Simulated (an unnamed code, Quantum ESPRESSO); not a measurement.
# Quantum ESPRESSO and the unnamed code on the carriers of CO2 (invented, CdI2 type)

How far can the band-edge numbers of CO2 (invented, CdI2 type) be trusted? Compute them twice, with different programs.

Calculated with Quantum ESPRESSO 7.5 and the unnamed code; DFT PBEsol, scalar-relativistic, plane waves, GBRV ultrasoft pseudopotentials, in the first sound run; inputs show where later runs differ.

## Step 1: The starting structure

The structure is trigonal, space group P-3m1 (No. 164). The conventional cell has a = 2.348 Å, b = 2.348 Å, c = 5.104 Å, α = 90.00°, β = 90.00°, γ = 120.00°. Nearest to C lie 6 O at 1.61 Å. Nearest to O lie 3 C at 1.61 Å. Farther neighbours and most contacts between anions are not listed.

## Step 2: Ground state, Quantum ESPRESSO

The self-consistent density of the unstrained cell, on which its band runs build.

scf.in reads:

```
&CONTROL
  calculation = 'scf'
  prefix      = 'x'
  outdir      = './tmp'
  pseudo_dir  = './pseudo'
  tprnfor     = .true.
  tstress     = .true.
/
&SYSTEM
  ibrav       = 0
  nat         = 3
  ntyp        = 2
  ecutwfc     = 45.0
  ecutrho     = 270.0
  occupations = 'fixed'
  nbnd        = 10
/
&ELECTRONS
  conv_thr         = 1.0d-12
  mixing_beta      = 0.7
  electron_maxstep = 100
/
ATOMIC_SPECIES
 C      12.0110  C.upf
 O      15.9990  O.upf
CELL_PARAMETERS angstrom
     2.348070461    0.000000000    0.000000000
    -1.174035231    2.033488669    0.000000000
     0.000000000    0.000000000    5.103641151
ATOMIC_POSITIONS crystal
 C      0.000000000   0.000000000   0.000000000
 O      0.333333333   0.666666667   0.171556534
 O      0.666666667   0.333333333   0.828443466
K_POINTS automatic
 12 12 4 0 0 0
```

The run is started by

```sh
> OMP_NUM_THREADS=1 mpirun -n 4 pw.x -nk 4 -in scf.in > scf.out
```

Output:

```text
Program PWSCF v.7.5

     This program is part of the open-source Quantum ESPRESSO suite
     for quantum simulation of materials; please cite
         "P. Giannozzi et al., J. Phys.:Condens. Matter 21 395502 (2009);
         "P. Giannozzi et al., J. Phys.:Condens. Matter 29 465901 (2017);
         "P. Giannozzi et al., J. Chem. Phys. 152 154105 (2020);
     in publications or presentations arising from this work. More details at

     Message from routine setup:
     using ibrav=0 with symmetry is DISCOURAGED, use correct ibrav instead

     G-vector sticks info
     --------------------
     sticks:   dense  smooth     PW     G-vecs:    dense   smooth      PW
     Sum         367     253     85                12357     6761    1295

     Using Slab Decomposition

     bravais-lattice index     =            0
     lattice parameter (alat)  =       4.4372  a.u.
     unit-cell volume          =     164.4484 (a.u.)^3
     number of atoms/cell      =            3
     number of atomic types    =            2
     number of electrons       =        16.00
     number of Kohn-Sham states=           10
     kinetic-energy cutoff     =      45.0000  Ry
     charge density cutoff     =     270.0000  Ry
     scf convergence threshold =      1.0E-12
     mixing beta               =       0.7000
     number of iterations used =            8  plain     mixing
     Exchange-correlation= SLA  PW   PSX  PSC
                           (   1   4  10   8   0   0   0)

     celldm(1)=   4.437210  celldm(2)=   0.000000  celldm(3)=   0.000000
     celldm(4)=   0.000000  celldm(5)=   0.000000  celldm(6)=   0.000000

     crystal axes: (cart. coord. in units of alat)
               a(1) = (   1.000000   0.000000   0.000000 )
               a(2) = (  -0.500000   0.866025   0.000000 )
               a(3) = (   0.000000   0.000000   2.173547 )

     reciprocal axes: (cart. coord. in units 2 pi/alat)
               b(1) = (  1.000000  0.577350 -0.000000 )
               b(2) = (  0.000000  1.154701  0.000000 )
               b(3) = (  0.000000 -0.000000  0.460077 )

     PseudoPot. # 1 for C  read from file:
     ./pseudo/C.upf
     Pseudo is Ultrasoft + core correction, Zval =  4.0
     Using radial grid of  721 points,  4 beta functions with:
                l(1) =   0
                l(2) =   0
                l(3) =   1
                l(4) =   1
     Q(r) pseudized with  8 coefficients,  rinner =    1.100   1.100   1.100

     PseudoPot. # 2 for O  read from file:
     ./pseudo/O.upf
     Pseudo is Ultrasoft + core correction, Zval =  6.0
     Using radial grid of  737 points,  5 beta functions with:
                l(1) =   0
                l(2) =   0
                l(3) =   1
                l(4) =   1
                l(5) =   2
     Q(r) pseudized with  8 coefficients,  rinner =    0.900   0.900   0.900
                                                       0.900   0.900

     atomic species   valence    mass     pseudopotential
     C                 4.00    12.01100     C ( 1.00)
     O                 6.00    15.99900     O ( 1.00)

     12 Sym. Ops., with inversion, found

   Cartesian axes

     site n.     atom                  positions (alat units)
         1        C      tau(   1) = (   0.0000000   0.0000000   0.0000000  )
         2        O      tau(   2) = (  -0.0000000   0.5773503   0.3728862  )
         3        O      tau(   3) = (   0.5000000   0.2886751   1.8006607  )

     number of k points=    69
                       cart. coord. in units 2pi/alat
        k(    1) = (   0.0000000   0.0000000   0.0000000), wk =   0.0034722
        k(    2) = (   0.0000000   0.0000000   0.1150194), wk =   0.0069444
        k(    3) = (   0.0000000   0.0000000  -0.2300387), wk =   0.0034722
        k(    4) = (   0.0000000   0.0962250   0.0000000), wk =   0.0208333
        k(    5) = (   0.0000000   0.0962250   0.1150194), wk =   0.0208333
        k(    6) = (   0.0000000   0.0962250  -0.2300387), wk =   0.0208333
        k(    7) = (   0.0000000   0.1924501   0.0000000), wk =   0.0208333
        k(    8) = (   0.0000000   0.1924501   0.1150194), wk =   0.0208333
        k(    9) = (   0.0000000   0.1924501  -0.2300387), wk =   0.0208333
        k(   10) = (   0.0000000   0.2886751   0.0000000), wk =   0.0208333
        k(   11) = (   0.0000000   0.2886751   0.1150194), wk =   0.0208333
        k(   12) = (   0.0000000   0.2886751  -0.2300387), wk =   0.0208333
        k(   13) = (   0.0000000   0.3849002   0.0000000), wk =   0.0208333
        k(   14) = (   0.0000000   0.3849002   0.1150194), wk =   0.0208333
        k(   15) = (   0.0000000   0.3849002  -0.2300387), wk =   0.0208333
        k(   16) = (   0.0000000   0.4811252   0.0000000), wk =   0.0208333
[...]
k(   62) = (   0.0000000   0.4811252  -0.1150194), wk =   0.0208333
        k(   63) = (  -0.0833333   0.2405626  -0.1150194), wk =   0.0416667
        k(   64) = (  -0.0833333   0.3367877  -0.1150194), wk =   0.0416667
        k(   65) = (  -0.0833333   0.4330127  -0.1150194), wk =   0.0416667
        k(   66) = (  -0.0833333   0.5292377  -0.1150194), wk =   0.0416667
        k(   67) = (  -0.1666667   0.3849002  -0.1150194), wk =   0.0416667
        k(   68) = (  -0.1666667   0.4811252  -0.1150194), wk =   0.0416667
        k(   69) = (  -0.2500000   0.5292377  -0.1150194), wk =   0.0416667

     Dense  grid:    12357 G-vectors     FFT dimensions: (  24,  24,  54)

     Smooth grid:     6761 G-vectors     FFT dimensions: (  20,  20,  45)

     Check: negative core charge=   -0.000004

     Initial potential from superposition of free atoms

     starting charge      16.0000, renormalised to      16.0000
     Starting wfcs are   12 randomized atomic wfcs

     per-process dynamical memory:    15.6 Mb

     Self-consistent Calculation

     iteration #  1     ecut=    45.00 Ry     beta= 0.70
     Davidson diagonalization with overlap
     ethr =  1.00E-02,  avg # of iterations =  2.0

     total energy              =     -75.40658698 Ry
     estimated scf accuracy    <       0.35623177 Ry

     iteration #  2     ecut=    45.00 Ry     beta= 0.70
     Davidson diagonalization with overlap
     ethr =  2.23E-03,  avg # of iterations =  3.4

     total energy              =     -75.47560871 Ry
     estimated scf accuracy    <       0.62724663 Ry

     iteration #  3     ecut=    45.00 Ry     beta= 0.70
     Davidson diagonalization with overlap
     ethr =  2.23E-03,  avg # of iterations =  2.4

     total energy              =     -75.57966815 Ry
     estimated scf accuracy    <       0.00284982 Ry

     iteration #  4     ecut=    45.00 Ry     beta= 0.70
[...]
-19.9962 -14.4409  -2.2571   2.9669   2.9669   3.7465   4.1851   4.1851
    11.0403  11.0602

          k = 0.0000 0.0000 0.1150 (   855 PWs)   bands (ev):

   -19.9917 -14.4614  -2.0742   2.9663   2.9663   3.3894   4.1863   4.1863
    11.0330  11.3426

          k = 0.0000 0.0000-0.2300 (   848 PWs)   bands (ev):

   -19.9871 -14.4817  -1.8726   2.9659   2.9659   3.0280   4.1875   4.1875
    11.0330  11.6115

          k = 0.0000 0.0962 0.0000 (   841 PWs)   bands (ev):

   -19.8152 -14.3010  -2.1557   1.8059   2.4000   3.6109   3.9369   4.4532
    11.3769  11.5304

          k = 0.0000 0.0962 0.1150 (   843 PWs)   bands (ev):

   -19.8108 -14.3211  -1.9823   1.8184   2.4012   3.3511   3.8544   4.4515
    11.3888  11.6755

          k = 0.0000 0.0962-0.2300 (   848 PWs)   bands (ev):

   -19.8063 -14.3410  -1.7909   1.8039   2.4008   3.0895   3.7984   4.4528
    11.4023  11.7279

          k = 0.0000 0.1925 0.0000 (   844 PWs)   bands (ev):

   -19.2780 -13.9042  -1.9636  -0.4514   1.4131   2.4552   3.9603   4.6545
    11.0524  12.3764

          k = 0.0000 0.1925 0.1150 (   837 PWs)   bands (ev):

   -19.2736 -13.9228  -1.8474  -0.3990   1.4147   2.4409   3.6811   4.6508
    11.0557  12.5216

          k = 0.0000 0.1925-0.2300 (   840 PWs)   bands (ev):

   -19.2693 -13.9413  -1.7006  -0.4043   1.4152   2.4838   3.4052   4.6505
    11.0505  12.5868

          k = 0.0000 0.2887 0.0000 (   836 PWs)   bands (ev):

   -18.4042 -13.3386  -3.2399  -1.5038   0.4632   1.0840   4.0955   4.6056
    10.4843  12.9818

          k = 0.0000 0.2887 0.1150 (   835 PWs)   bands (ev):

   -18.4000 -13.3546  -3.2531  -1.3878   0.4650   1.1351   3.8552   4.6007
    10.5108  13.0761

          k = 0.0000 0.2887-0.2300 (   832 PWs)   bands (ev):

   -18.3959 -13.3701  -3.2446  -1.3341   0.4659   1.2227   3.6741   4.5985
    10.5052  13.1461

          k = 0.0000 0.3849 0.0000 (   840 PWs)   bands (ev):

   -17.2422 -12.8387  -5.2877  -2.3267  -0.2900   0.7034   4.1505   4.4386
     9.9521  13.1236

          k = 0.0000 0.3849 0.1150 (   839 PWs)   bands (ev):

   -17.2383 -12.8501  -5.2981  -2.3088  -0.2882   0.8216   3.9824   4.4330
     9.9850  13.1827

          k = 0.0000 0.3849-0.2300 (   840 PWs)   bands (ev):

   -17.2346 -12.8605  -5.3030  -2.3159  -0.2869   0.9348   3.9027   4.4294
     9.9790  13.2546

          k = 0.0000 0.4811 0.0000 (   844 PWs)   bands (ev):

   -15.9273 -12.8649  -6.4298  -3.6842  -0.7674   1.1099   4.0705   4.2858
[...]
k = 0.0000 0.4811 0.1150 (   840 PWs)   bands (ev):

[...]
k = 0.0000 0.4811-0.2300 (   836 PWs)   bands (ev):

[...]
k = 0.0000-0.5774 0.0000 (   844 PWs)   bands (ev):

[...]
k = 0.0000-0.5774 0.1150 (   828 PWs)   bands (ev):

[...]
k = 0.0000-0.5774-0.2300 (   852 PWs)   bands (ev):

[...]
k = 0.0833 0.1443 0.0000 (   843 PWs)   bands (ev):

[...]
k = 0.0833 0.1443 0.1150 (   838 PWs)   bands (ev):

[...]
k = 0.0833 0.1443-0.2300 (   834 PWs)   bands (ev):

[...]
k = 0.0833 0.2406 0.0000 (   835 PWs)   bands (ev):

[...]
k = 0.0833 0.2406 0.1150 (   837 PWs)   bands (ev):

[...]
k = 0.0833 0.2406-0.2300 (   836 PWs)   bands (ev):

[...]
k = 0.0833 0.3368-0.2300 (   836 PWs)   bands (ev):

[...]
k = 0.0833 0.4330-0.2300 (   840 PWs)   bands (ev):

[...]
k = 0.0833 0.5292-0.2300 (   844 PWs)   bands (ev):

[...]
k = 0.1667 0.2887-0.2300 (   836 PWs)   bands (ev):

[...]
k = 0.1667 0.3849-0.2300 (   840 PWs)   bands (ev):

[...]
k = 0.1667 0.4811-0.2300 (   840 PWs)   bands (ev):

[...]
k = 0.1667 0.5774 0.0000 (   834 PWs)   bands (ev):

[...]
k = 0.1667 0.5774 0.1150 (   834 PWs)   bands (ev):

[...]
k = 0.1667 0.5774-0.2300 (   844 PWs)   bands (ev):

[...]
k = 0.2500 0.4330 0.0000 (   837 PWs)   bands (ev):

[...]
k = 0.2500 0.4330 0.1150 (   839 PWs)   bands (ev):

[...]
k = 0.2500 0.4330-0.2300 (   830 PWs)   bands (ev):

[...]
k = 0.2500 0.5292 0.0000 (   832 PWs)   bands (ev):

[...]
k = 0.2500 0.5292 0.1150 (   831 PWs)   bands (ev):

[...]
k = 0.2500 0.5292-0.2300 (   834 PWs)   bands (ev):

[...]
k = 0.3333 0.5774 0.0000 (   825 PWs)   bands (ev):

[...]
k = 0.3333 0.5774 0.1150 (   846 PWs)   bands (ev):

[...]
k = 0.3333 0.5774-0.2300 (   840 PWs)   bands (ev):

[...]
k = 0.0000 0.0962-0.1150 (   843 PWs)   bands (ev):

[...]
k = 0.0000 0.1925-0.1150 (   837 PWs)   bands (ev):

[...]
k = 0.0000 0.2887-0.1150 (   835 PWs)   bands (ev):

[...]
k = 0.0000 0.3849-0.1150 (   839 PWs)   bands (ev):

[...]
k = 0.0000 0.4811-0.1150 (   840 PWs)   bands (ev):

   -15.9243 -12.8684  -6.4399  -3.7017  -0.7658   1.1862   4.0691   4.2810
     9.5731  13.0807

          k =-0.0833 0.2406-0.1150 (   837 PWs)   bands (ev):

   -18.7455 -13.5624  -2.2040  -1.2458  -0.1993   2.4808   3.8902   4.1391
    11.1109  12.5536

          k =-0.0833 0.3368-0.1150 (   837 PWs)   bands (ev):

   -17.7236 -13.0005  -4.2801  -2.0926  -0.4993   1.2558   3.8278   4.3224
    10.6058  13.2375

          k =-0.0833 0.4330-0.1150 (   838 PWs)   bands (ev):

   -16.4640 -12.7126  -5.9653  -3.1878  -0.9229   0.9782   3.7638   4.3634
    10.1573  13.5089

          k =-0.0833 0.5292-0.1150 (   835 PWs)   bands (ev):

   -15.2337 -13.0699  -6.6137  -4.1235  -1.3555   1.1966   3.8535   4.1883
     9.9038  13.4630

          k =-0.1667 0.3849-0.1150 (   837 PWs)   bands (ev):

   -16.7519 -12.6499  -5.1733  -3.5105  -0.8815   0.9242   2.9785   4.5415
    11.1675  13.4329

          k =-0.1667 0.4811-0.1150 (   837 PWs)   bands (ev):

   -15.4692 -12.7127  -6.4645  -3.8633  -1.7268   0.4938   3.2473   4.4558
    10.8930  14.0707

          k =-0.2500 0.5292-0.1150 (   831 PWs)   bands (ev):

   -14.3959 -12.9374  -7.1621  -3.5745  -2.3072  -0.8957   3.4680   4.3047
    11.4694  14.4715

     highest occupied, lowest unoccupied level (ev):     4.6545    9.4432

!    total energy              =     -75.58323484 Ry
     estimated scf accuracy    <          6.4E-14 Ry

     The total energy is the sum of the following terms:
     one-electron contribution =     -49.60985922 Ry
     hartree contribution      =      34.00330930 Ry
     xc contribution           =     -17.85511954 Ry
     ewald contribution        =     -42.12156538 Ry

     convergence has been achieved in  13 iterations

     Forces acting on atoms (cartesian axes, Ry/au):

     atom    1 type  1   force =     0.00000000    0.00000000    0.00000000
     atom    2 type  2   force =     0.00000000    0.00000000   -0.00011584
     atom    3 type  2   force =     0.00000000    0.00000000    0.00011584

     Total force =     0.000164     Total SCF correction =     0.000001

     Computing stress (Cartesian axis) and pressure

          total   stress  (Ry/bohr**3)                   (kbar)     P=       -0.58
  -0.00000573  -0.00000000  -0.00000000           -0.84       -0.00       -0.00
  -0.00000000  -0.00000573  -0.00000000           -0.00       -0.84       -0.00
  -0.00000000  -0.00000000  -0.00000033           -0.00       -0.00       -0.05

     Writing all to output data dir ./tmp/x.save/ :
     XML data file, charge density, pseudopotentials, collected wavefunctions

   JOB DONE.
```

It took 3.2 s on 4 MPI ranks of Arm Neoverse V2, shared host; peak memory 0.09 GiB; 12 s of CPU time.

A gap read on the k-mesh alone can miss the band edges.

This step gave:

| Quantity | Value |
| --- | --- |
| free energy | -1028.3623 eV |
| energy per atom | -342.7874 eV |
| volume per atom | 8.123 Å³ |
| pressure | -0.05767 GPa |
| gap on the ground-state mesh | 4.789 eV |

At this level the gap is 4.79 eV on the k-mesh of the self-consistent run, which can miss the band edges.

(Part 1 of 4 ends here.)

[Launcher and loader lines and one remark on files are left out of these logs.]

[Logs are printed without paths, hosts, clocks, repeated set-up lines and the standing remarks that a program may print on its own settings, such as how far it seeks lower states.]

[Hosts, paths, dates, database ids (printed as entryN), source tags and the programs' standing remarks are cut or masked in the printed files.]
